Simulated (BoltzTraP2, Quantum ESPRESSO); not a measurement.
# YSb (invented, zincblende type): band edges, effective masses and transport

How do electrons and holes move in YSb (invented, zincblende type)? Find the band edges, their curvature and the transport coefficients against doping.

Main program and level: Quantum ESPRESSO 7.5; DFT PBE, scalar-relativistic, plane waves, SSSP efficiency pseudopotentials.

### 1. The starting structure

It takes space group F-43m (No. 216, cubic). Conventional cell: a = 7.667 Å, b = 7.667 Å, c = 7.667 Å, α = 90.00°, β = 90.00°, γ = 90.00°. Nearest to Y lie 4 Sb at 3.32 Å. Nearest to Sb lie 4 Y at 3.32 Å. Farther neighbours are not listed.

### 2. A first look on a coarse mesh

A cheap first run: it tells metal from semiconductor and sets the mesh and the occupations of what follows.

Input file probe.in:

```
&CONTROL
  calculation = 'scf'
  prefix      = 'x'
  outdir      = './tmp'
  pseudo_dir  = './pseudo'
  tprnfor     = .true.
  tstress     = .true.
  verbosity   = 'high'
/
&SYSTEM
  ibrav       = 0
  nat         = 2
  ntyp        = 2
  ecutwfc     = 45.0
  ecutrho     = 360.0
  occupations = 'smearing'
  smearing    = 'gaussian'
  degauss     = 0.01
/
&ELECTRONS
  conv_thr         = 1.0d-07
  mixing_beta      = 0.7
  electron_maxstep = 100
/
ATOMIC_SPECIES
 Y      88.9058  Y.upf
 Sb    121.7600  Sb.upf
CELL_PARAMETERS angstrom
     0.000000000    3.833610000    3.833610000
     3.833610000    0.000000000    3.833610000
     3.833610000    3.833610000    0.000000000
ATOMIC_POSITIONS crystal
 Y      0.000000000   0.000000000   0.000000000
 Sb     0.250000000   0.250000000   0.250000000
K_POINTS automatic
 4 4 4 0 0 0
```

The run is started by

```bash
$ OMP_NUM_THREADS=1 mpirun -n 4 pw.x -nk 4 -in probe.in > probe.out
```

Output:

```text
Program PWSCF v.7.5

     This program is part of the open-source Quantum ESPRESSO suite
     for quantum simulation of materials; please cite
         "P. Giannozzi et al., J. Phys.:Condens. Matter 21 395502 (2009);
         "P. Giannozzi et al., J. Phys.:Condens. Matter 29 465901 (2017);
         "P. Giannozzi et al., J. Chem. Phys. 152 154105 (2020);
     in publications or presentations arising from this work. More details at

     Message from routine setup:
     using ibrav=0 with symmetry is DISCOURAGED, use correct ibrav instead

     G-vector sticks info
     --------------------
     sticks:   dense  smooth     PW     G-vecs:    dense   smooth      PW
     Sum        2587    1285    379                87651    30923    4813

     Using Slab Decomposition

     bravais-lattice index     =            0
     lattice parameter (alat)  =      10.2452  a.u.
     unit-cell volume          =     760.4145 (a.u.)^3
     number of atoms/cell      =            2
     number of atomic types    =            2
     number of electrons       =        26.00
     number of Kohn-Sham states=           17
     kinetic-energy cutoff     =      45.0000  Ry
     charge density cutoff     =     360.0000  Ry
     scf convergence threshold =      1.0E-07
     mixing beta               =       0.7000
     number of iterations used =            8  plain     mixing
     Exchange-correlation=  SLA  PW   PBX  PBC
                           (   1   4   3   4   0   0   0)

     celldm(1)=  10.245232  celldm(2)=   0.000000  celldm(3)=   0.000000
     celldm(4)=   0.000000  celldm(5)=   0.000000  celldm(6)=   0.000000

     crystal axes: (cart. coord. in units of alat)
               a(1) = (   0.000000   0.707107   0.707107 )
               a(2) = (   0.707107   0.000000   0.707107 )
               a(3) = (   0.707107   0.707107   0.000000 )

     reciprocal axes: (cart. coord. in units 2 pi/alat)
               b(1) = ( -0.707107  0.707107  0.707107 )
               b(2) = (  0.707107 -0.707107  0.707107 )
               b(3) = (  0.707107  0.707107 -0.707107 )

     PseudoPot. # 1 for Y  read from file:
     ./pseudo/Y.upf
     Pseudo is Ultrasoft + core correction, Zval = 11.0
     Using radial grid of  885 points,  6 beta functions with:
                l(1) =   0
                l(2) =   0
                l(3) =   1
                l(4) =   1
                l(5) =   2
                l(6) =   2
     Q(r) pseudized with  6 coefficients,  rinner =    1.200   1.200   1.200
                                                       1.200   1.200

     PseudoPot. # 2 for Sb read from file:
     ./pseudo/Sb.upf
     Pseudo is Ultrasoft + core correction, Zval = 15.0
     Using radial grid of  891 points,  6 beta functions with:
                l(1) =   0
                l(2) =   0
                l(3) =   1
                l(4) =   1
                l(5) =   2
                l(6) =   2
     Q(r) pseudized with  8 coefficients,  rinner =    1.350   1.350   1.350
                                                       1.350   1.350

     atomic species   valence    mass     pseudopotential
     Y                11.00    88.90580     Y ( 1.00)
     Sb               15.00   121.76000     Sb( 1.00)

     24 Sym. Ops. (no inversion) found

                                    s                        frac. trans.

      isym =  1     identity

 cryst.   s( 1) = (     1          0          0      )
                  (     0          1          0      )
                  (     0          0          1      )

 cart.    s( 1) = (  1.0000000 -0.0000000  0.0000000 )
                  ( -0.0000000  1.0000000  0.0000000 )
                  ( -0.0000000  0.0000000  1.0000000 )

      isym =  2     180 deg rotation - cart. axis [0,0,1]

 cryst.   s( 2) = (     0          1         -1      )
                  (     1          0         -1      )
                  (     0          0         -1      )

 cart.    s( 2) = ( -1.0000000  0.0000000  0.0000000 )
                  (  0.0000000 -1.0000000  0.0000000 )
                  (  0.0000000 -0.0000000  1.0000000 )

      isym =  3     180 deg rotation - cart. axis [0,1,0]

 cryst.   s( 3) = (     0         -1          1      )
                  (     0         -1          0      )
                  (     1         -1          0      )

 cart.    s( 3) = ( -1.0000000 -0.0000000 -0.0000000 )
                  (  0.0000000  1.0000000 -0.0000000 )
                  (  0.0000000  0.0000000 -1.0000000 )

      isym =  4     180 deg rotation - cart. axis [1,0,0]

 cryst.   s( 4) = (    -1          0          0      )
                  (    -1          0          1      )
                  (    -1          1          0      )

 cart.    s( 4) = (  1.0000000  0.0000000 -0.0000000 )
                  ( -0.0000000 -1.0000000 -0.0000000 )
                  ( -0.0000000 -0.0000000 -1.0000000 )

      isym =  5     120 deg rotation - cart. axis [-1,-1,-1]

 cryst.   s( 5) = (     0          0          1      )
[...]
cart.    s( 5) = (  0.0000000  1.0000000 -0.0000000 )
[...]
isym =  6     120 deg rotation - cart. axis [-1,1,1]

 cryst.   s( 6) = (     1         -1          0      )
[...]
cart.    s( 6) = ( -0.0000000 -1.0000000 -0.0000000 )
[...]
isym =  7     120 deg rotation - cart. axis [1,1,-1]

 cryst.   s( 7) = (    -1          1          0      )
[...]
cart.    s( 7) = ( -0.0000000  1.0000000  0.0000000 )
[...]
isym =  8     120 deg rotation - cart. axis [1,-1,1]

 cryst.   s( 8) = (     0          0         -1      )
[...]
cart.    s( 8) = (  0.0000000 -1.0000000  0.0000000 )
[...]
isym =  9     120 deg rotation - cart. axis [1,1,1]

 cryst.   s( 9) = (     0          1          0      )
[...]
cart.    s( 9) = ( -0.0000000  0.0000000  1.0000000 )
[...]
isym = 10     120 deg rotation - cart. axis [-1,1,-1]

 cryst.   s(10) = (    -1          0          1      )
[...]
cart.    s(10) = (  0.0000000 -0.0000000  1.0000000 )
[...]
isym = 11     120 deg rotation - cart. axis [1,-1,-1]

 cryst.   s(11) = (     1          0         -1      )
[...]
cart.    s(11) = (  0.0000000  0.0000000 -1.0000000 )
[...]
isym = 12     120 deg rotation - cart. axis [-1,-1,1]

 cryst.   s(12) = (     0         -1          0      )
[...]
Davidson diagonalization with overlap

---- Real-time Memory Report at c_bands before calling an iterative solver
           154 MiB given to the printing process from OS
            73 MiB allocation reported by mallinfo(arena+hblkhd)
------------------
     ethr =  1.57E-09,  avg # of iterations =  3.8

     negative rho (up, down):  4.369E-02 0.000E+00

     End of self-consistent calculation

          k = 0.0000 0.0000 0.0000 (  3839 PWs)   bands (ev):

   -40.4466 -23.9100 -23.9100 -23.9100 -23.9035 -23.9035 -20.3291 -20.3291
   -20.3291  -4.4284   2.6524   2.6524   2.6524   4.7887   5.2166   5.2166
     7.5565

     occupation numbers
     1.0000   1.0000   1.0000   1.0000   1.0000   1.0000   1.0000   1.0000
     1.0000   1.0000   1.0000   1.0000   1.0000   0.0000   0.0000   0.0000
     0.0000

          k = 0.1768 0.1768-0.1768 (  3867 PWs)   bands (ev):

   -40.4466 -23.9099 -23.9099 -23.9093 -23.9035 -23.9035 -20.3331 -20.3298
   -20.3298  -4.2979   2.0308   2.7284   2.7284   5.1728   5.1728   5.8404
     6.2127

     occupation numbers
     1.0000   1.0000   1.0000   1.0000   1.0000   1.0000   1.0000   1.0000
     1.0000   1.0000   1.0000   1.0000   1.0000   0.0000   0.0000   0.0000
     0.0000

          k =-0.3536-0.3536 0.3536 (  3852 PWs)   bands (ev):

   -40.4465 -23.9097 -23.9097 -23.9085 -23.9035 -23.9035 -20.3372 -20.3305
   -20.3305  -4.1594   1.6625   2.7891   2.7891   5.1946   5.3530   5.3530
     6.3570

     occupation numbers
     1.0000   1.0000   1.0000   1.0000   1.0000   1.0000   1.0000   1.0000
     1.0000   1.0000   1.0000   1.0000   1.0000   0.0000   0.0000   0.0000
     0.0000

          k = 0.3536 0.0000 0.0000 (  3895 PWs)   bands (ev):

   -40.4466 -23.9097 -23.9097 -23.9093 -23.9036 -23.9035 -20.3332 -20.3307
   -20.3307  -4.2545   1.9331   2.7575   2.7575   4.7788   5.3887   6.0306
     6.4856

     occupation numbers
     1.0000   1.0000   1.0000   1.0000   1.0000   1.0000   1.0000   1.0000
     1.0000   1.0000   1.0000   1.0000   1.0000   0.0000   0.0000   0.0000
     0.0000

          k =-0.1768-0.5303 0.5303 (  3889 PWs)   bands (ev):

[...]
6.1207

     occupation numbers
[...]
0.0000

          k = 0.0000-0.3536 0.3536 (  3875 PWs)   bands (ev):

[...]
6.0683

     occupation numbers
[...]
0.0000

          k =-0.7071 0.0000 0.0000 (  3892 PWs)   bands (ev):

   -40.4465 -23.9093 -23.9093 -23.9085 -23.9037 -23.9034 -20.3372 -20.3323
   -20.3323  -4.0704   1.5784   2.9094   2.9094   4.5092   5.0234   5.5815
     5.7320

     occupation numbers
     1.0000   1.0000   1.0000   1.0000   1.0000   1.0000   1.0000   1.0000
     1.0000   1.0000   1.0000   1.0000   1.0000   0.0000   0.0000   0.0000
     0.0000

          k =-0.7071 0.3536 0.0000 (  3884 PWs)   bands (ev):

   -40.4465 -23.9094 -23.9094 -23.9083 -23.9036 -23.9035 -20.3365 -20.3330
   -20.3322  -4.0703   1.9518   2.2849   2.8660   4.5097   5.1033   5.4466
     5.8201

     occupation numbers
     1.0000   1.0000   1.0000   1.0000   1.0000   1.0000   1.0000   1.0000
     1.0000   1.0000   1.0000   1.0000   1.0000   0.0000   0.0000   0.0000
     0.0000

     the Fermi energy is     3.7654 ev

!    total energy              =    -272.49294110 Ry
     estimated scf accuracy    <       0.00000002 Ry
     smearing contrib. (-TS)   =      -0.00000000 Ry
     internal energy E=F+TS    =    -272.49294110 Ry

     The total energy is F=E-TS. E is the sum of the following terms:
     one-electron contribution =    -168.79214194 Ry
     hartree contribution      =      89.76488426 Ry
     xc contribution           =     -65.71303973 Ry
     ewald contribution        =    -127.75264369 Ry

     convergence has been achieved in   9 iterations

     negative rho (up, down):  4.369E-02 0.000E+00

     Forces acting on atoms (cartesian axes, Ry/au):

     atom    1 type  1   force =     0.00000000    0.00000000    0.00000000
     atom    2 type  2   force =    -0.00000000   -0.00000000    0.00000000
     The non-local contrib.  to forces
     atom    1 type  1   force =     0.00000000    0.00000000    0.00000000
     atom    2 type  2   force =    -0.00000000    0.00000000    0.00000000
     The ionic contribution  to forces
     atom    1 type  1   force =     0.00000000    0.00000000    0.00000000
     atom    2 type  2   force =     0.00000000   -0.00000000    0.00000000
     The local contribution  to forces
     atom    1 type  1   force =    -0.00000000   -0.00000000    0.00000000
     atom    2 type  2   force =    -0.00000000   -0.00000000   -0.00000000
     The core correction contribution to forces
     atom    1 type  1   force =     0.00000000    0.00000000   -0.00000000
     atom    2 type  2   force =    -0.00000000   -0.00000000   -0.00000000
     The Hubbard contrib.    to forces
     atom    1 type  1   force =     0.00000000    0.00000000    0.00000000
     atom    2 type  2   force =     0.00000000    0.00000000    0.00000000
     The SCF correction term to forces
     atom    1 type  1   force =     0.00000000    0.00000000   -0.00000000
     atom    2 type  2   force =    -0.00000000    0.00000000    0.00000000

     Total force =     0.000000     Total SCF correction =     0.000000

     Computing stress (Cartesian axis) and pressure

     negative rho (up, down):  4.369E-02 0.000E+00
          total   stress  (Ry/bohr**3)                   (kbar)     P=      -61.91
  -0.00042084   0.00000000   0.00000000          -61.91        0.00        0.00
   0.00000000  -0.00042084  -0.00000000            0.00      -61.91       -0.00
   0.00000000  -0.00000000  -0.00042084            0.00       -0.00      -61.91

     kinetic stress (kbar)   7365.67     -0.00      0.00
                               -0.00   7365.67      0.00
                                0.00      0.00   7365.67

     local   stress (kbar)  -5149.50      0.00      0.00
                                0.00  -5149.50      0.00
                                0.00      0.00  -5149.50

     nonloc. stress (kbar)   2696.23      0.00     -0.00
                               -0.00   2696.23     -0.00
                                0.00     -0.00   2696.23

     hartree stress (kbar)   5788.45      0.00      0.00
                                0.00   5788.45      0.00
                                0.00      0.00   5788.45

     exc-cor stress (kbar)   4295.05      0.00     -0.00
                                0.00   4295.05     -0.00
                               -0.00     -0.00   4295.05

     corecor stress (kbar)  -6819.72      0.00      0.00
                                0.00  -6819.72      0.00
                                0.00      0.00  -6819.72

     ewald   stress (kbar)  -8238.08      0.00      0.00
                                0.00  -8238.08      0.00
                                0.00      0.00  -8238.08

     hubbard stress (kbar)      0.00      0.00      0.00
                                0.00      0.00      0.00
                                0.00      0.00      0.00

     DFT-D   stress (kbar)      0.00      0.00      0.00
[...]
XDM     stress (kbar)      0.00      0.00      0.00
[...]
dft-nl  stress (kbar)      0.00      0.00      0.00
                                0.00      0.00      0.00
                                0.00      0.00      0.00

     TS-vdW  stress (kbar)      0.00      0.00      0.00
                                0.00      0.00      0.00
                                0.00      0.00      0.00

     MDB     stress (kbar)      0.00      0.00      0.00
                                0.00      0.00      0.00
                                0.00      0.00      0.00

     3D-RISM stress (kbar)      0.00      0.00      0.00
                                0.00      0.00      0.00
                                0.00      0.00      0.00

     Writing all to output data dir ./tmp/x.save/ :
     XML data file, charge density, pseudopotentials, collected wavefunctions

   JOB DONE.
```

It took 9.2 s on 4 MPI ranks of Arm Neoverse V1, shared host; peak memory 0.15 GiB.

A gap read on the k-mesh alone can miss the band edges.

This step gave:

- free energy: -3707.4553 eV
- energy per atom: -1853.7277 eV
- volume per atom: 56.34 Å³
- pressure: -6.191 GPa
- gap on the ground-state mesh: 1.600 eV

The cell starts stretched (-6.2 GPa), and the mesh shows a gap of 1.60 eV.

(Continued in part 2 of 6.)

[Launcher and loader lines and one remark on files are left out of these logs.]

[Logs are printed without paths, hosts, clocks, repeated set-up lines and the standing remarks that a program may print on its own settings, such as how far it seeks lower states.]

[Hosts, paths, dates, database ids (printed as entryN), source tags and the programs' standing remarks are cut or masked in the printed files.]
